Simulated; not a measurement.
# What other settings do to the phonons of K2AlGaO4 (built on the sites of a database entry of KAlO2)

Which inputs matter for the phonons of K2AlGaO4 (built on the sites of a database entry of KAlO2), and which break the run?

Calculated with an electronic-structure code; DFT LDA, scalar-relativistic, plane waves, PAW.

This is a report of a sequence of runs, with most program output left out.

The structure was built from a prototype and need not be the compound's stable phase.

### Step 1. Starting point

The structure is cubic, space group F-43m (No. 216). The conventional cell has a = 8.064 Å, b = 8.064 Å, c = 8.064 Å, α = 90.00°, β = 90.00°, γ = 90.00°. Nearest to K lie 12 O at 3.35 Å and 4 Ga at 3.49 Å and 4 K at 3.49 Å. K has 12 O at 3.34 Å and 4 Al at 3.49 Å and 4 K at 3.49 Å nearest. Nearest to Ga lie 4 O at 1.78 Å. Nearest to Al lie 4 O at 1.71 Å. Nearest to O lie 1 Al at 1.71 Å and 1 Ga at 1.78 Å and 6 K at 3.34 to 3.35 Å. Farther neighbours and most contacts between anions are not listed.

Coordinates:

```cif
data_structure
_symmetry_space_group_name_H-M 'P 1'
_symmetry_Int_Tables_number 1
_cell_length_a 5.7018
_cell_length_b 5.7018
_cell_length_c 5.7018
_cell_angle_alpha 60.000
_cell_angle_beta 60.000
_cell_angle_gamma 60.000
_cell_volume 131.07
loop_
_atom_site_label
_atom_site_type_symbol
_atom_site_fract_x
_atom_site_fract_y
_atom_site_fract_z
_atom_site_occupancy
K1 K 0.00000 0.00000 0.00000 1
K2 K 0.25000 0.25000 0.25000 1
Ga3 Ga 0.75000 0.75000 0.75000 1
Al4 Al 0.50000 0.50000 0.50000 1
O5 O 0.62245 0.62245 0.62245 1
O6 O 0.13264 0.62245 0.62245 1
O7 O 0.62245 0.62245 0.13264 1
O8 O 0.62245 0.13264 0.62245 1
```

### Step 2. Zone-centre response

The cell comes from relaxations at this level that are not shown. The zone centre comes first: it holds the modes that light can see, as far as symmetry allows. The response to a homogeneous field gives the Born charges and the dielectric tensor.

File input.yaml:

```yaml
crystal:
  lattice:
    - [0.0, 4.0317754496, 4.0317754496]
    - [4.0317754496, 0.0, 4.0317754496]
    - [4.0317754496, 4.0317754496, 0.0]
  atoms:
    - { symbol: K, position: [0.0, 0.0, 0.0] }
    - { symbol: K, position: [0.25, 0.25, 0.25] }
    - { symbol: Ga, position: [0.75, 0.75, 0.75] }
    - { symbol: Al, position: [0.5, 0.5, 0.5] }
    - { symbol: O, position: [0.6224526712, 0.6224526712, 0.6224526712] }
    - { symbol: O, position: [0.1326419864, 0.6224526712, 0.6224526712] }
    - { symbol: O, position: [0.6224526712, 0.6224526712, 0.1326419864] }
    - { symbol: O, position: [0.6224526712, 0.1326419864, 0.6224526712] }
kpoints:
  mp_grid: { grid: [4, 4, 4] }
hamiltonian:
  xc: lda
scf:
  occupations: { method: fixed }
output:
  eigenvalues: true
phonons:
  method: dfpt
  dielectric: true
  rigid_motions: translations
```

On the command line:

```
$ dft run input.yaml --threads 8 --pin off --max-ram 14336MiB --backend cpu --events-out ev --progress --plain --runs-dir out
```

Elapsed: 31 s, on 8 threads of Intel Xeon Platinum 8488C (Sapphire Rapids), shared host; peak memory 1 GiB; 3.2 min of CPU time.

Numbers from this step:

| Property | Result |
| --- | --- |
| gap on the k-mesh | 2.672 eV |
| volume per atom | 16.38 Å³ |
| sum-rule residual before enforcement | 1.54e-4 eV/Å² |
| miss of the charge sum rule | 0.003342 e |
| estimated error of the dielectric tensor | 0.007633 |
| estimated error of the Born charges | 0.01447 e |
| point group | -43m |
| highest optical mode at the zone centre (no LO-TO term) | 980.8 cm⁻¹ |
| lowest optical zone-centre mode | -210.2 cm⁻¹ |
| mean high-frequency dielectric constant | 2.771 |
| largest Born charge (third of the trace) | 2.530 e |
| top of the zone-centre spectrum with the field | 996.2 cm⁻¹ |

Without the LO-TO term. Patterns of degenerate modes are one choice out of their space. Modes at Γ, with each element's share of the kinetic energy (negative means imaginary):

| mode | frequency (cm⁻¹) | symmetry | K % | Ga % | Al % | O % |
| --- | --- | --- | --- | --- | --- | --- |
| 1 | -210.2 | T1 | 0 | 0 | 0 | 100 |
| 2 | -210.2 | T1 | 0 | 0 | 0 | 100 |
| 3 | -210.2 | T1 | 0 | 0 | 0 | 100 |
| 4 | -80.8 | T2 | 64 | 7 | 3 | 27 |
| 5 | -80.8 | T2 | 64 | 7 | 3 | 27 |
| 6 | -80.8 | T2 | 64 | 7 | 3 | 27 |
| 7 | 0.0 | acoustic | 33 | 29 | 11 | 27 |
| 8 | 0.0 | acoustic | 33 | 29 | 11 | 27 |
| 9 | 0.0 | acoustic | 33 | 29 | 11 | 27 |
| 10 | 72.6 | T2 | 100 | 0 | 0 | 0 |
| 11 | 72.6 | T2 | 100 | 0 | 0 | 0 |
| 12 | 72.6 | T2 | 100 | 0 | 0 | 0 |
| 13 | 221.7 | E | 0 | 0 | 0 | 100 |
| 14 | 221.7 | E | 0 | 0 | 0 | 100 |
| 15 | 259.9 | T2 | 4 | 38 | 2 | 57 |
| 16 | 259.9 | T2 | 4 | 38 | 2 | 57 |
| 17 | 259.9 | T2 | 4 | 38 | 2 | 57 |
| 18 | 491.9 | T2 | 0 | 24 | 65 | 11 |
| 19 | 491.9 | T2 | 0 | 24 | 65 | 11 |
| 20 | 491.9 | T2 | 0 | 24 | 65 | 11 |
| 21 | 929.5 | T2 | 0 | 3 | 18 | 79 |
| 22 | 929.5 | T2 | 0 | 3 | 18 | 79 |
| 23 | 929.5 | T2 | 0 | 3 | 18 | 79 |
| 24 | 980.8 | A1 | 0 | 0 | 0 | 100 |

Displacements in mode 3 (-210.2 cm⁻¹), the largest set to 1:
```
K1   0.00  0.00  0.00
K2   0.00  0.00  0.00
Ga3  0.00  0.00  0.00
Al4  0.00  0.00  0.00
O5   0.10 -1.00  0.90
O6  -0.10  0.35 -0.45
O7  -0.55 -0.35 -0.90
O8   0.55  1.00  0.45
```

Displacements in mode 18 (491.9 cm⁻¹), the largest set to 1:
```
K1   0.00  0.00 -0.02
K2   0.00  0.00 -0.02
Ga3  0.00 -0.04 -0.38
Al4  0.00  0.11  1.00
O5   0.21  0.19  0.03
O6  -0.21  0.19  0.03
O7  -0.17 -0.19 -0.01
O8   0.17 -0.19 -0.01
```

Before it was imposed, the acoustic sum rule was missed by 1.5e-4 eV/Å² and the charge sum rule by 0.0033 e. Small misses are needed for a sound result but don't prove that mesh and cutoff are converged. The lowest optical mode is imaginary, 210.2i cm⁻¹, so the energy falls along it.

### Step 3. Phonons on a q mesh

Stability and thermal properties need the whole zone. Linear response on a 4×4×4 q mesh gives force constants as far as a supercell of that size would, and the tensors from the zone-centre run are typed in so that the long-range dipole term is interpolated apart.

input.yaml, the sections that differ from step 2:

```yaml
phonons:
  method: dfpt
  qmesh: [4, 4, 4]
  temperatures: { t_max: 1000, t_step: 50 }
  qpath:
    path:
      - [[0.0, 0.0, 0.0], [-0.5, -0.5, 0.0], [-0.375, -0.375, 0.25]]
      - [[-0.375, 0.0, 0.375], [0.0, 0.0, 0.0], [0.0, 0.0, 0.5], [-0.5, -0.25, 0.25], [-0.5, -0.5, 0.0]]
    npoints: 10
  non_analytic_term:
    high_frequency_dielectric_tensor: [[2.7707, 0.0, 0.0], [0.0, 2.7707, 0.0], [0.0, 0.0, 2.7707]]
    born_effective_charges:
      - { species: K, tensor: [[1.234, 0.0, 0.0], [0.0, 1.234, 0.0], [0.0, 0.0, 1.234]] }
      - { species: K, tensor: [[1.2282, 0.0, 0.0], [0.0, 1.2282, 0.0], [0.0, 0.0, 1.2282]] }
      - { species: Ga, tensor: [[2.5301, 0.0, 0.0], [0.0, 2.5301, 0.0], [0.0, 0.0, 2.5301]] }
      - { species: Al, tensor: [[2.4677, 0.0, 0.0], [0.0, 2.4677, 0.0], [0.0, 0.0, 2.4677]] }
      - { species: O, tensor: [[-1.865, -0.4797, -0.4797], [-0.4797, -1.865, -0.4797], [-0.4797, -0.4797, -1.865]] }
      - { species: O, tensor: [[-1.865, 0.4797, 0.4797], [0.4797, -1.865, -0.4797], [0.4797, -0.4797, -1.865]] }
      - { species: O, tensor: [[-1.865, -0.4797, 0.4797], [-0.4797, -1.865, 0.4797], [0.4797, 0.4797, -1.865]] }
      - { species: O, tensor: [[-1.865, 0.4797, -0.4797], [0.4797, -1.865, 0.4797], [-0.4797, 0.4797, -1.865]] }
    source: "zone-centre run at this cell"
# crystal, kpoints, hamiltonian, scf, output: as in step 2
```

The job ended after 5.3 min (8 threads; peak memory 1.3 GiB; 35 min of CPU time).

This step gave:

```
sum-rule residual before enforcement                    : 2.98e-5 eV/Å²
lowest frequency on the path                            : -210.2 cm⁻¹
highest frequency on the path or at a solved wavevector : 1026 cm⁻¹
lowest mode on the q mesh (acoustic modes at Γ apart)   : -210.2 cm⁻¹
```

Frequencies (cm⁻¹) solved at each irreducible wavevector; negative means imaginary. Frequencies by wavevector, by row:

| q in reciprocal lattice units | star | mode 1 | mode 2 | mode 3 | mode 4 | mode 22 | mode 23 | mode 24 |
| --- | --- | --- | --- | --- | --- | --- | --- | --- |
| 0 0 0 | 1 | -210.2 | -210.2 | -210.2 | -80.8 | 929.5 | 929.5 | 980.8 |
| 0 0 0.25 | 8 | -210.2 | -175.9 | -175.9 | -76.9 | 929.4 | 971.5 | 1009 |
| 0 0 -0.5 | 4 | -210.2 | -138.7 | -138.7 | -72 | 929.4 | 966.6 | 1018 |
| 0 0.25 0.25 | 6 | -186.9 | -186.9 | -169.4 | -74.2 | 929.4 | 971.1 | 1014 |
| 0 0.25 -0.5 | 24 | -185.4 | -126.3 | -119.3 | -68.7 | 929.5 | 967.7 | 1022 |
| 0 0.25 -0.25 | 12 | -192.5 | -148.6 | -110.8 | -73 | 929.5 | 968.2 | 1019 |
| 0 -0.5 -0.5 | 3 | -169.5 | -169.5 | -63.5 | -63.5 | 929.3 | 968 | 1026 |
| 0.25 -0.5 -0.25 | 6 | -141.4 | -139.1 | -84 | -64 | 929.5 | 967.5 | 1025 |

Symmetry leaves 8 wavevectors to solve. The lowest mode among them, the acoustic zeros apart, lies at q = (0, 0, -0.5) and is imaginary, 210.2i cm⁻¹, so the energy falls along it.

### Step 4. Test: a smaller cell

The change under test: a smaller cell. A smaller cell should stiffen most modes. Against the base run the input also has a 2×2×2 q mesh, its own field response in place of the typed tensors and a cap on SCF iterations.

File input.yaml:

```yaml
crystal:
  lattice:
    - [0.0, 3.8301866772, 3.8301866772]
    - [3.8301866772, 0.0, 3.8301866772]
    - [3.8301866772, 3.8301866772, 0.0]
  atoms:
    - { symbol: K, position: [0.0, 0.0, 0.0] }
    - { symbol: K, position: [0.25, 0.25, 0.25] }
    - { symbol: Ga, position: [0.75, 0.75, 0.75] }
    - { symbol: Al, position: [0.5, 0.5, 0.5] }
    - { symbol: O, position: [0.6224526712, 0.6224526712, 0.6224526712] }
    - { symbol: O, position: [0.1326419864, 0.6224526712, 0.6224526712] }
    - { symbol: O, position: [0.6224526712, 0.6224526712, 0.1326419864] }
    - { symbol: O, position: [0.6224526712, 0.1326419864, 0.6224526712] }
kpoints:
  mp_grid: { grid: [4, 4, 4] }
hamiltonian:
  xc: lda
scf:
  occupations: { method: fixed }
  max_iter: 70
output:
  eigenvalues: true
phonons:
  method: dfpt
  dielectric: true
  rigid_motions: translations
  qmesh: [2, 2, 2]
  temperatures: { t_max: 1000, t_step: 50 }
  qpath:
    path:
      - [[0.0, 0.0, 0.0], [-0.5, -0.5, 0.0], [-0.375, -0.375, 0.25]]
      - [[-0.375, 0.0, 0.375], [0.0, 0.0, 0.0], [0.0, 0.0, 0.5], [-0.5, -0.25, 0.25], [-0.5, -0.5, 0.0]]
    npoints: 10
```

Elapsed: 50 s, on 8 threads; peak memory 0.98 GiB.

The run finished. A setting was moved off its sound value on purpose, so it serves as a test and not as the result.

The fault put into the input: a cell 5 % too short on each side.

### Step 5. Test: symmetry off

The change under test: symmetry off. The result should not change, only the cost. Against the base run the input also has no typed dielectric and Born tensors and no q mesh.

File input.yaml:

```yaml
crystal:
  lattice:
    - [0.0, 4.0317754496, 4.0317754496]
    - [4.0317754496, 0.0, 4.0317754496]
    - [4.0317754496, 4.0317754496, 0.0]
  atoms:
    - { symbol: K, position: [0.0, 0.0, 0.0] }
    - { symbol: K, position: [0.25, 0.25, 0.25] }
    - { symbol: Ga, position: [0.75, 0.75, 0.75] }
    - { symbol: Al, position: [0.5, 0.5, 0.5] }
    - { symbol: O, position: [0.6224526712, 0.6224526712, 0.6224526712] }
    - { symbol: O, position: [0.1326419864, 0.6224526712, 0.6224526712] }
    - { symbol: O, position: [0.6224526712, 0.6224526712, 0.1326419864] }
    - { symbol: O, position: [0.6224526712, 0.1326419864, 0.6224526712] }
  symmetry: { detect: false }
kpoints:
  mp_grid: { grid: [4, 4, 4] }
hamiltonian:
  xc: lda
scf:
  occupations: { method: fixed }
output:
  eigenvalues: true
phonons:
  method: dfpt
```

Wall time 57 s (8 threads); peak memory 1.1 GiB; 6.4 min of CPU time.

Numbers from this step:

| Item | Value |
| --- | --- |
| sum-rule residual before enforcement | 1.90e-4 eV/Å² |

Without the LO-TO term. Patterns of degenerate modes are one choice out of their space. Modes at Γ, with each element's share of the kinetic energy (negative means imaginary):

(Unchanged from step 2.)

With symmetry off the modes at Γ move by less than 0.1 cm⁻¹.

### Step 6. Results

```json
{
  "highest optical mode at the zone centre (no LO-TO term), base": "981 cm⁻¹",
  "lowest optical zone-centre mode, base": "-210 cm⁻¹",
  "highest optical mode at the zone centre (no LO-TO term), symmetry off": "981 cm⁻¹",
  "lowest optical zone-centre mode, symmetry off": "-210 cm⁻¹"
}
```

**Reading.** Of the tests that ran, the largest move (274.2 cm⁻¹) comes with a smaller cell. With a smaller cell the modes at Γ move by up to 274.2 cm⁻¹, and the result is not to be trusted. With symmetry off the modes at Γ move by less than 0.1 cm⁻¹. The base run itself has imaginary modes: it ran to its end, but the structure is not a minimum. The program warns that the interpolation holds no quadrupole term, so branches close to Γ can be off in this crystal. The starting cell was built on a prototype and not taken from a measurement, so the phase need not exist. These are harmonic frequencies at zero temperature: anharmonic shifts, linewidths and thermal expansion are left out.

[Logs are printed without paths, hosts, clocks, repeated set-up lines and the standing remarks that a program may print on its own settings, such as how far it seeks lower states.]

[Hosts, paths, dates, database ids (printed as entryN), source tags and the programs' standing remarks are cut or masked in the printed files.]
